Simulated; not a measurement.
# Slab bands of antimonene, 6 layers

Wanted: the bands of antimonene, 6 layers, and its levels against the vacuum.

Calculated with an electronic-structure code; plane-wave DFT, LDA, built-in PAW, in the first sound run; inputs show where later runs differ.

## (1) The structure

The cell holds 12 atoms: 12 Sb. Its edges and angles: a = 4.120 Å, b = 4.120 Å, c = 42.900 Å, α = 90.0°, β = 90.0°, γ = 120.0°. Regions: layer 1: antimonene, 2 atoms (2 Sb); layer 2: antimonene, 2 atoms (2 Sb); layer 3: antimonene, 2 atoms (2 Sb); layer 4: antimonene, 2 atoms (2 Sb); layer 5: antimonene, 2 atoms (2 Sb); layer 6: antimonene, 2 atoms (2 Sb). Vacuum lies along c.

## (2) Relaxing the slab

The structure is relaxed first, because levels and dipoles at a surface follow the positions of the outer atoms.

Input file input.yaml:

```yaml
crystal:
  lattice:
    - [4.12, 0.0, 0.0]
    - [-2.06, 3.5680246636, 0.0]
    - [0.0, 0.0, 42.9]
  atoms:
    - { symbol: Sb, position: [0.6666666667, 0.3333333333, 0.2097902098] }
    - { symbol: Sb, position: [0.3333333333, 0.6666666667, 0.2482517483] }
    - { symbol: Sb, position: [0.0, 0.0, 0.3181818182] }
    - { symbol: Sb, position: [0.6666666667, 0.3333333333, 0.3566433566] }
    - { symbol: Sb, position: [0.3333333333, 0.6666666667, 0.4265734266] }
    - { symbol: Sb, position: [0.0, 0.0, 0.465034965] }
    - { symbol: Sb, position: [0.6666666667, 0.3333333333, 0.534965035] }
    - { symbol: Sb, position: [0.3333333333, 0.6666666667, 0.5734265734] }
    - { symbol: Sb, position: [0.0, 0.0, 0.6433566434] }
    - { symbol: Sb, position: [0.6666666667, 0.3333333333, 0.6818181818] }
    - { symbol: Sb, position: [0.3333333333, 0.6666666667, 0.7517482517] }
    - { symbol: Sb, position: [0.0, 0.0, 0.7902097902] }
kpoints:
  mp_grid: { grid: [12, 12, 1] }
hamiltonian:
  xc: lda
scf:
  occupations: { method: fermi_dirac, width: 0.1 }
  convergence: { dr2_threshold: 1.0e-08 }
efield:
  axis: 3
  dipole_correction: true
  ramp_position: 0.97
  ramp_width: 0.06
relax:
  f_tol: 0.01
  max_steps: 60
output:
  write_potential: true
  write_density: true
  volumetric_format: npy
```

Run with:

```sh
$ dft run input.yaml --threads 4 --pin off --max-ram 12288MiB --backend cpu --events-out ev --progress --plain --runs-dir out
```

Numbers of over 12 decimals in the logs are rounded to 6 here.

Log:

```text
Engine: dft, aarch64-unknown-linux-gnu
Pseudopotentials: kind: paw
Pseudopotential: Sb, paw, valence charge 15, recommended cutoff 420 eV (normal), Sb.paw
Functional definition: SPW92
  exchange = slater_x
  correlation = pw_c
Crystal: 12 atoms, lattice volume = 630.641 Å³
Basis set: ecut = 420 eV, 12203 PW (Γ)
Bands: 108, of which v1, the nominal top of the filled ones, is band 90 counted from 1 (89 counted from 0)
Symmetry: 6 space group operations
k-points: 19 of 144 (time reversal used)
Non-local potential: Sb, projectors of the file, l = 0: 2, l = 1: 2, l = 2: 2, l = 3: 2
PAW form: soft (Blöchl's): semilocal exchange-correlation on the pseudo side does not see the compensation charge
PAW frozen core: Sb, regenerated for the run's functional, and the local potential with it (the file was generated under x = pbe(κ = 0.804, μ = 0.219515), c = pbe(β = 0.066725))
PAW one-centre angular grid: Sb, 590 points (default); XC on 64 Gauss nodes
Initial density: superposition of atomic densities (neutral atoms: chi_scale 0, normalization atom), corrected by the library's trained network
Initial wavefunctions: pseudopotential atomic-orbital guess
Functional: x = slater, c = lda
SCF iter   1: F=—  HF=-76028.161545 eV  |F-HF|=—  |Δ(HF+E_count)|=         —  Δρ=4.89e-3  dr2=6.66e-2  ethr=1.77e-3  p=0.000 e·Å  D=2.10e-13 V/Å  ΔV_dip=-0.00 eV  dr2_dipole=5.98e-9  V_vac-E_F(+/−)=4.47/4.47 eV  ⟨swp⟩=8.3  Hψ=8559  notcnv=0
efield: sawtooth ramp at fractional position 0.9700 (set: `efield.ramp_position`, or a place that a band, a saddle search or an elastic batch's reference lends), width 0.0600; the density the first Hamiltonian is built on has a dipole p = 0.000 e·Å; the dipole correction subtracts the counter field D = 2.10e-13 V/Å, which shifts the + side's vacuum level by -0.00 eV against the − side's; the planar-averaged density in the ramp window peaks in size at 9.1e-6 e/Å³
preconditioner: auto → LDOS  [metal: Δε(μ)=0.057 eV  Ē_g=7.420 eV  σ=0.100 eV  W_gap=0.14  n_scr=144 (ndim 8)  ℏωp=11.5 eV  f_vac=0.345  D(μ)=2.77/eV (n_scr^D=12)  β→1.0]
SCF iter   2: F=—  HF=-76028.148095 eV  |F-HF|=—  |Δ(HF+E_count)|=   1.34e-2  Δρ=1.59e-3  dr2=2.72e-2  ethr=3.70e-5  p=-0.000 e·Å  D=-1.24e-5 V/Å  ΔV_dip=0.00 eV  dr2_dipole=1.14e-7  V_vac-E_F(+/−)=4.25/4.25 eV  ⟨swp⟩=2.0  Hψ=4156  notcnv=0  defer=1
SCF iter   3: F=—  HF=-76028.142261 eV  |F-HF|=—  |Δ(HF+E_count)|=   5.83e-3  Δρ=6.12e-4  dr2=1.83e-2  ethr=1.51e-5  p=0.000 e·Å  D=7.80e-6 V/Å  ΔV_dip=-0.00 eV  dr2_dipole=6.25e-8  V_vac-E_F(+/−)=4.35/4.35 eV  ⟨swp⟩=2.0  Hψ=3786  notcnv=0  defer=1
SCF iter   4: F=—  HF=-76028.140258 eV  |F-HF|=—  |Δ(HF+E_count)|=   2.00e-3  Δρ=2.39e-4  dr2=5.25e-4  ethr=1.02e-5  p=0.000 e·Å  D=6.29e-7 V/Å  ΔV_dip=-0.00 eV  dr2_dipole=4.56e-9  V_vac-E_F(+/−)=4.31/4.31 eV  ⟨swp⟩=2.0  Hψ=2186  notcnv=0  defer=1
SCF iter   5: F=—  HF=-76028.140073 eV  |F-HF|=—  |Δ(HF+E_count)|=   1.84e-4  Δρ=5.18e-5  dr2=2.31e-5  ethr=2.92e-7  p=0.000 e·Å  D=7.97e-8 V/Å  ΔV_dip=-0.00 eV  dr2_dipole=3.51e-10  V_vac-E_F(+/−)=4.31/4.31 eV  ⟨swp⟩=2.0  Hψ=3653  notcnv=0  defer=1
SCF iter   6: F=—  HF=-76028.140053 eV  |F-HF|=—  |Δ(HF+E_count)|=   2.02e-5  Δρ=1.31e-5  dr2=2.56e-6  ethr=1.28e-8  p=-0.000 e·Å  D=-4.17e-8 V/Å  ΔV_dip=0.00 eV  dr2_dipole=5.22e-11  V_vac-E_F(+/−)=4.31/4.31 eV  ⟨swp⟩=2.0  Hψ=3793  notcnv=0  defer=1
SCF iter   7: F=—  HF=-76028.140203 eV  |F-HF|=—  |Δ(HF+E_count)|=   1.50e-4  Δρ=1.83e-6  dr2=3.57e-8  ethr=1.42e-9  p=0.000 e·Å  D=3.16e-8 V/Å  ΔV_dip=-0.00 eV  dr2_dipole=6.95e-12  V_vac-E_F(+/−)=4.31/4.31 eV  ⟨swp⟩=2.0  Hψ=3652  notcnv=0  defer=1
SCF iter   8: F=-76028.140203 eV  HF=-76028.140203 eV  |F-HF|=3.70e-9  |Δ(HF+E_count)|=   1.62e-9  Δρ=5.28e-7  dr2=4.96e-9  ethr=5.56e-12  p=-0.000 e·Å  D=-2.01e-8 V/Å  ΔV_dip=0.00 eV  dr2_dipole=9.12e-13  V_vac-E_F(+/−)=4.31/4.31 eV  ⟨swp⟩=9.3  Hψ=12660  notcnv=0
SCF 1 converged in 8 iterations: F = -76028.140203 eV  dr2 = 4.96e-9
  greatest PAW one-centre occupation: 0.998 electrons in one spin orbital (limit 2), on the Sb atom at site 1 (counted from 0), in its partial waves of l = 2
relax step   1: F+E_penalty+E_count = -76028.14020253 eV  Δ(F+E_penalty+E_count) = +0.000e0 eV  max|allowed force component| = 6.241e-1 eV/Å  Δτ_max = 0.0000 Å  (8 SCF iters, accepted)
Initial density: handed on by an earlier stage of this run
Initial wavefunctions: those handed on with the density
iter 1 solved again at ethr=4.34e-5 eV; its pass at ethr=3.10e-3 eV (dr2=7.82e-2 eV) is discarded
SCF iter   1: F=—  HF=-76028.192117 eV  |F-HF|=—  |Δ(HF+E_count)|=         —  Δρ=3.43e-3  dr2=7.79e-2  ethr=4.34e-5  p=-0.000 e·Å  D=-2.01e-8 V/Å  ΔV_dip=0.00 eV  dr2_dipole=1.18e-12  V_vac-E_F(+/−)=4.17/4.17 eV  ⟨swp⟩=2.1  Hψ=7342  notcnv=0  defer=8
efield: sawtooth ramp at fractional position 0.9700 (set: `efield.ramp_position`, or a place that a band, a saddle search or an elastic batch's reference lends), width 0.0600; the density the first Hamiltonian is built on has a dipole p = -0.000 e·Å; the dipole correction subtracts the counter field D = -2.01e-8 V/Å, which shifts the + side's vacuum level by +0.00 eV against the − side's; the planar-averaged density in the ramp window peaks in size at 1.2e-7 e/Å³
preconditioner: auto → LDOS  [metal: Δε(μ)=0.092 eV  Ē_g=7.637 eV  σ=0.100 eV  W_gap=0.22  n_scr=144 (ndim 8)  ℏωp=11.5 eV  f_vac=0.354  D(μ)=2.25/eV (n_scr^D=10)  β→1.0]
SCF iter   2: F=—  HF=-76028.182437 eV  |F-HF|=—  |Δ(HF+E_count)|=   9.68e-3  Δρ=1.91e-3  dr2=4.47e-2  ethr=4.33e-5  p=0.000 e·Å  D=3.78e-8 V/Å  ΔV_dip=-0.00 eV  dr2_dipole=4.02e-14  V_vac-E_F(+/−)=4.28/4.28 eV  ⟨swp⟩=2.2  Hψ=4090  notcnv=0  defer=8
SCF iter   3: F=—  HF=-76028.168893 eV  |F-HF|=—  |Δ(HF+E_count)|=   1.35e-2  Δρ=5.22e-4  dr2=4.55e-3  ethr=2.48e-5  p=0.000 e·Å  D=8.28e-8 V/Å  ΔV_dip=-0.00 eV  dr2_dipole=1.33e-11  V_vac-E_F(+/−)=4.28/4.28 eV  ⟨swp⟩=2.0  Hψ=3757  notcnv=0  defer=8
SCF iter   4: F=—  HF=-76028.167967 eV  |F-HF|=—  |Δ(HF+E_count)|=   9.26e-4  Δρ=1.56e-4  dr2=6.78e-4  ethr=2.53e-6  p=-0.000 e·Å  D=-3.86e-8 V/Å  ΔV_dip=0.00 eV  dr2_dipole=5.45e-13  V_vac-E_F(+/−)=4.27/4.27 eV  ⟨swp⟩=2.0  Hψ=3394  notcnv=0  defer=8
SCF iter   5: F=—  HF=-76028.167849 eV  |F-HF|=—  |Δ(HF+E_count)|=   1.18e-4  Δρ=3.18e-5  dr2=6.27e-6  ethr=3.76e-7  p=0.000 e·Å  D=2.22e-8 V/Å  ΔV_dip=-0.00 eV  dr2_dipole=4.11e-13  V_vac-E_F(+/−)=4.28/4.28 eV  ⟨swp⟩=2.1  Hψ=3030  notcnv=0  defer=8
[...]
relax step  11: F+E_penalty+E_count = -76028.94280389 eV  Δ(F+E_penalty+E_count) = -4.678e-2 eV  max|allowed force component| = 6.883e-2 eV/Å  Δτ_max = 0.0951 Å  (8 SCF iters, accepted)
relax step  12: F+E_penalty+E_count = -76028.97907550 eV  Δ(F+E_penalty+E_count) = -3.627e-2 eV  max|allowed force component| = 6.395e-2 eV/Å  Δτ_max = 0.0975 Å  (8 SCF iters, accepted)
relax step  13: F+E_penalty+E_count = -76029.01773776 eV  Δ(F+E_penalty+E_count) = -3.866e-2 eV  max|allowed force component| = 8.379e-2 eV/Å  Δτ_max = 0.1459 Å  (8 SCF iters, accepted)
relax step  14: F+E_penalty+E_count = -76029.04211245 eV  Δ(F+E_penalty+E_count) = -2.437e-2 eV  max|allowed force component| = 6.130e-2 eV/Å  Δτ_max = 0.2000 Å  (8 SCF iters, accepted)
relax step  15: F+E_penalty+E_count = -76029.04354076 eV  Δ(F+E_penalty+E_count) = -1.428e-3 eV  max|allowed force component| = 4.769e-2 eV/Å  Δτ_max = 0.0560 Å  (7 SCF iters, accepted)
SCF iter   1: F=—  HF=-76029.044071 eV  |F-HF|=—  |Δ(HF+E_count)|=         —  Δρ=2.09e-4  dr2=4.93e-4  ethr=9.30e-7  p=-0.000 e·Å  D=-9.59e-10 V/Å  ΔV_dip=0.00 eV  dr2_dipole=6.21e-13  V_vac-E_F(+/−)=4.32/4.32 eV  ⟨swp⟩=3.0  Hψ=5254  notcnv=0  defer=40
efield: sawtooth ramp at fractional position 0.9700 (set: `efield.ramp_position`, or a place that a band, a saddle search or an elastic batch's reference lends), width 0.0600; the density the first Hamiltonian is built on has a dipole p = -0.000 e·Å; the dipole correction subtracts the counter field D = -9.59e-10 V/Å, which shifts the + side's vacuum level by +0.00 eV against the − side's; the planar-averaged density in the ramp window peaks in size at 1.7e-8 e/Å³
preconditioner: auto → LDOS  [metal: Δε(μ)=0.035 eV  Ē_g=8.038 eV  σ=0.100 eV  W_gap=0.09  n_scr=144 (ndim 8)  ℏωp=11.5 eV  f_vac=0.437  D(μ)=3.03/eV (n_scr^D=12)  β→1.0]
SCF iter   2: F=—  HF=-76029.044031 eV  |F-HF|=—  |Δ(HF+E_count)|=   3.95e-5  Δρ=7.82e-5  dr2=1.15e-4  ethr=2.74e-7  p=-0.000 e·Å  D=-1.57e-8 V/Å  ΔV_dip=0.00 eV  dr2_dipole=1.73e-13  V_vac-E_F(+/−)=4.32/4.32 eV  ⟨swp⟩=2.6  Hψ=4024  notcnv=0  defer=40
SCF iter   3: F=—  HF=-76029.044015 eV  |F-HF|=—  |Δ(HF+E_count)|=   1.64e-5  Δρ=3.08e-5  dr2=1.20e-5  ethr=6.37e-8  p=0.000 e·Å  D=7.71e-9 V/Å  ΔV_dip=-0.00 eV  dr2_dipole=3.77e-13  V_vac-E_F(+/−)=4.32/4.32 eV  ⟨swp⟩=2.0  Hψ=3718  notcnv=0  defer=40
SCF iter   4: F=—  HF=-76029.044159 eV  |F-HF|=—  |Δ(HF+E_count)|=   1.44e-4  Δρ=4.40e-6  dr2=3.19e-7  ethr=6.68e-9  p=-0.000 e·Å  D=-9.35e-9 V/Å  ΔV_dip=0.00 eV  dr2_dipole=3.50e-13  V_vac-E_F(+/−)=4.32/4.32 eV  ⟨swp⟩=2.0  Hψ=3739  notcnv=0  defer=40
SCF iter   5: F=—  HF=-76029.044159 eV  |F-HF|=—  |Δ(HF+E_count)|=   7.31e-9  Δρ=1.29e-6  dr2=3.02e-8  ethr=1.77e-10  p=0.000 e·Å  D=3.06e-10 V/Å  ΔV_dip=-0.00 eV  dr2_dipole=3.21e-13  V_vac-E_F(+/−)=4.32/4.32 eV  ⟨swp⟩=2.1  Hψ=3697  notcnv=0  defer=40
SCF iter   6: F=-76029.044159 eV  HF=-76029.044159 eV  |F-HF|=4.37e-10  |Δ(HF+E_count)|=    0.00e0  Δρ=3.59e-7  dr2=1.34e-9  ethr=5.56e-12  p=0.000 e·Å  D=9.54e-10 V/Å  ΔV_dip=-0.00 eV  dr2_dipole=2.44e-14  V_vac-E_F(+/−)=4.32/4.32 eV  ⟨swp⟩=9.6  Hψ=12607  notcnv=0
SCF 16 converged in 6 iterations: F = -76029.044159 eV  dr2 = 1.34e-9
  greatest PAW one-centre occupation: 0.998 electrons in one spin orbital (limit 2), on the Sb atom at site 3 (counted from 0), in its partial waves of l = 2
relax step  16: F+E_penalty+E_count = -76029.04415920 eV  Δ(F+E_penalty+E_count) = -6.184e-4 eV  max|allowed force component| = 7.121e-3 eV/Å  Δτ_max = 0.0094 Å  (6 SCF iters, accepted)
NSCF: frozen V_eff on 19 k-points
the band table was solved once a step of the walk had ended and its energy, with any forces and stress, was formed, with the checks that follow a solve (9457 applications of the Hamiltonian). They found nothing against the state; the energy, forces and stress were not computed again (output.eigenvalues in the input reference)
WARN: The output density's exchange-correlation potential varies sharply where the density is thin. Do not read a vacuum level from v_tot or v_xc, or from such a field of the output density. On a cell that repeats whose density bears no net charge and no dipole along the vacuum's axis use v_es (v_loc + v_h of the components); under efield.dipole_correction with no amplitude use v_es + v_field, which holds any externa [...]
SCF converged after 6 iterations
Free energy (F): -76029.044159 eV
Harris-Foulkes:  -76029.044159 eV  (|F-HF|=4.37e-10)
Internal energy: -76028.942013 eV  (E = F + TS)
E sigma→0 (E₀):  -76028.993086 eV
Entropy (-TS):   -0.102146 eV (-8.512 meV/atom)
Fermi energy:    3.782312 eV
Dipole field:    D = -0.000000 V/Å  (p = -0.000000 e·Å, saw-weighted, corrected)
Work function:   Φ+ = 4.3197 eV   Φ− = 4.3197 eV
Levels:          The Fermi level and band energies are counted from a zero that moves with the ramp; work functions are not
--- Per-component energies (eV) ---
  E_band       = -3156.403425
  E_kinetic    = 2509.377422
  E_local      = -325157.293519  (includes V_loc(G=0)·N_el)
  E_nonlocal   = 4397.765517
  E_hartree    = 161105.577588
  E_xc         = -1659.171923
  E_vxc        = -1174.003876  (∫ρ·V_xc dr)
  E_paw        = -53119.403373  (= ΣΔE_a)
  E_vpaw       = -5943.391087  (= ΣTr[D̂ρ^β])
  E_aug_tail   = -0.000025  (compensation charges beyond the density's cutoff)
  E_efield     = 0.000000  (sawtooth field / dipole correction)
  E_vefield    = 0.000000  (∫n·V_field dr)
  E_ewald      = 135887.500417
  E_core_change = 6.705882  (= ΣΔE_core)
  E_smearing   = -0.102146  (= −TS)
  E_closure    = 0.000000  (closes the sum)
  Σ components = -76029.044159   (vs F -76029.044159, Δ=0.00e0)
--- Forces (eV/Å), atoms counted from 1 ---
  atom   1  Sb     0.00000000    -0.00000000    -0.00499468
  atom   2  Sb     0.00000000    -0.00000000     0.00448799
  atom   3  Sb    -0.00000000     0.00000000    -0.00399134
  atom   4  Sb     0.00000000    -0.00000000     0.00131771
  atom   5  Sb    -0.00000000     0.00000000     0.00548971
  atom   6  Sb     0.00000000    -0.00000000    -0.00712105
  atom   7  Sb    -0.00000000     0.00000000     0.00711932
  atom   8  Sb     0.00000000    -0.00000000    -0.00548777
  atom   9  Sb    -0.00000000     0.00000000    -0.00131385
  atom  10  Sb     0.00000000    -0.00000000     0.00398773
  atom  11  Sb    -0.00000000     0.00000000    -0.00448938
  atom  12  Sb    -0.00000000     0.00000000     0.00499561
  max |Σ_I F_I| component: 8.40e-9 eV/Å
--- Band table (eV; the first three rows and the last of 19) ---
  k-point 0: bands = [... 86 lower, 2.8940, 3.3469, 3.8044, 4.0747, 4.1362, 4.3560, 4.3560, 4.7476, ... 14 higher]
  k-point 1: bands = [... 86 lower, 3.3509, 3.5340, 3.8083, 4.1142, 4.4086, 4.5032, 4.7455, 4.8991, ... 14 higher]
  k-point 2: bands = [... 86 lower, 2.8216, 2.9240, 3.3068, 3.8624, 4.4101, 4.7133, 4.8748, 5.0792, ... 14 higher]
  k-point 18: bands = [... 86 lower, 1.4352, 2.0441, 2.0441, 2.0954, 4.2388, 4.2388, 4.4051, 5.1531, ... 14 higher]
--- Relaxed structure (16 steps of the walk, 15 accepted, 0 SCFs on fresh bases) ---
  F+E_penalty+E_count = -76029.04415920 eV   max|allowed force component| = 7.121e-3 eV/Å
  atoms:
    - { symbol: Sb, position: [0.666667, 0.333333, 0.256762] }
    - { symbol: Sb, position: [0.333333, 0.666667, 0.293662] }
    - { symbol: Sb, position: [-2.209934652249797e-17, 0, 0.346857] }
    - { symbol: Sb, position: [0.666667, 0.333333, 0.384087] }
    - { symbol: Sb, position: [0.333333, 0.666667, 0.436492] }
    - { symbol: Sb, position: [-6.939663904772194e-18, 0, 0.474039] }
    - { symbol: Sb, position: [0.666667, 0.333333, 0.525961] }
    - { symbol: Sb, position: [0.333333, 0.666667, 0.563508] }
    - { symbol: Sb, position: [2.1150594857453318e-17, 0, 0.615913] }
    - { symbol: Sb, position: [0.666667, 0.333333, 0.653143] }
    - { symbol: Sb, position: [0.333333, 0.666667, 0.706338] }
    - { symbol: Sb, position: [3.620057201930531e-17, 0, 0.743238] }
```

Elapsed: 9.9 min, on 4 threads of Arm Neoverse V1, shared host; peak memory 2 GiB; 39 min of CPU time.

Relaxation path:

```
step  energy less that of the first step (eV)  largest force component (eV/Å)
   1                                   0.0000                          0.6241
   2                                  -0.0278                          0.8360
   3                                  -0.2135                          0.1471
   4                                  -0.3248                          0.1429
   5                                  -0.4191                          0.1199
   6                                  -0.5024                          0.0968
   7                                  -0.5749                          0.0851
   8                                  -0.6583                          0.1171
   9                                  -0.7558                          0.1556
  10                                  -0.7193                          0.7035
  11                                  -0.8026                          0.0688
  12                                  -0.8389                          0.0639
  13                                  -0.8775                          0.0838
  14                                  -0.9019                          0.0613
  15                                  -0.9033                          0.0477
  16                                  -0.9040                          0.0071
```

Relaxation step 10 was tried and not accepted.

The run keeps the 6 symmetry operations that it works with, so distortions that break them were not tested.

The atoms that moved most (Å):

```
atom     dx     dy      dz  length
 Sb1  0.000  0.000   2.015   2.015
Sb12  0.000  0.000  -2.015   2.015
 Sb2  0.000  0.000   1.948   1.948
Sb11  0.000  0.000  -1.948   1.948
 Sb3  0.000  0.000   1.230   1.230
Sb10  0.000  0.000  -1.230   1.230
 Sb9  0.000  0.000  -1.177   1.177
 Sb4  0.000  0.000   1.177   1.177
```

Numbers from this step:

```yaml
energy_at_zero_smearing: -76028.9931 eV
work_function_upper_face: 4.320 eV
```

The relaxation took 16 steps and lowered the energy by 0.90 eV; the largest force on the free atoms ends at 0.0071 eV/Å.

The work function of the upper face is 4.32 eV.

(Continued in part 2 of 3.)

[Logs are printed without paths, hosts, clocks, repeated set-up lines and the standing remarks that a program may print on its own settings, such as how far it seeks lower states.]

[Hosts, paths, dates, database ids (printed as entryN), source tags and the programs' standing remarks are cut or masked in the printed files.]

[Maps of the electrostatic potential energy from the program leave out the sawtooth potential of an applied field or a dipole correction, so their vacuum need not be flat; planar profiles and work functions include it.]
